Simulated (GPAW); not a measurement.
Some values are withheld and marked by numbers in brackets.

Screening of a field by CrCl3 monolayer. The cell holds 8 atoms: 6 Cl and 2 Cr. Cell: a = 6.050 Å, b = 6.050 Å, c = 16.679 Å, α = 90.0°, β = 90.0°, γ = 120.0°. Vacuum lies along c. The calculation used GPAW, PAW setups; slab in vacuum (and 2 further levels or steps) in GPAW 26.7.0, with mode pw, cutoff 400 eV, PBE, k mesh (6, 6), fermi-dirac smearing, smearing width 0.05 eV, nbands 160, dipole on, probe 4.8 Å, vac 7 Å, collinear spin, starting moments 0 0 0 3 3 0 0 0 μB in one of its runs. The work function, upper and lower face (Fermi level placed in the gap by the smearing) is 5.914 and 5.921 eV and the ionisation energy from the upper face (highest filled level on the mesh) is 6.76 eV. The electron affinity from the upper face (lowest empty Kohn-Sham level on the mesh) is 5.01 eV. The dipole along the normal is 0.00153 e Å and the induced dipole per field is [1]. The out-of-plane polarisability per area, α/(ε0 A) is 4.07 Å. It took 10 runs, 1.7 h in all on 1 thread of Arm Neoverse V2, shared host (the runs of this entry). One magnetic start was tried; another order may lie lower. The layer's cell and atoms come from the relaxation; spin-orbit coupling and temperature are left out.

```xyz
8
Lattice="6.0501 0.0000 0.0000 -3.0251 5.2396 0.0000 0.0000 0.0000 16.6790" Properties=species:S:1:pos:R:3
Cl    3.8751    0.0000    7.0000
Cl   -1.9376    3.3559    7.0000
Cl    1.0875    1.8836    7.0000
Cr    0.0000    3.4930    8.3395
Cr    3.0251    1.7465    8.3395
Cl    2.1750    0.0000    9.6790
Cl   -1.0875    1.8836    9.6790
Cl    1.9376    3.3559    9.6790
```

Q: Give the missing entries.

[1] induced dipole per field (CrCl3 monolayer): 0.712 e Å per V/Å. The field induces 0.712 e Å per V/Å, a polarisable thickness α/(ε0 A) of 4.07 Å beside 2.68 Å between the outermost nuclei. A perfect conductor would give the distance between its two image planes; a dielectric of thickness t gives t(1 - 1/ε).

[Logs are printed without paths, hosts, clocks, repeated set-up lines and the standing remarks that a program may print on its own settings, such as how far it seeks lower states.]

[Hosts, paths, dates, database ids (printed as entryN), source tags and the programs' standing remarks are cut or masked in the printed files.]
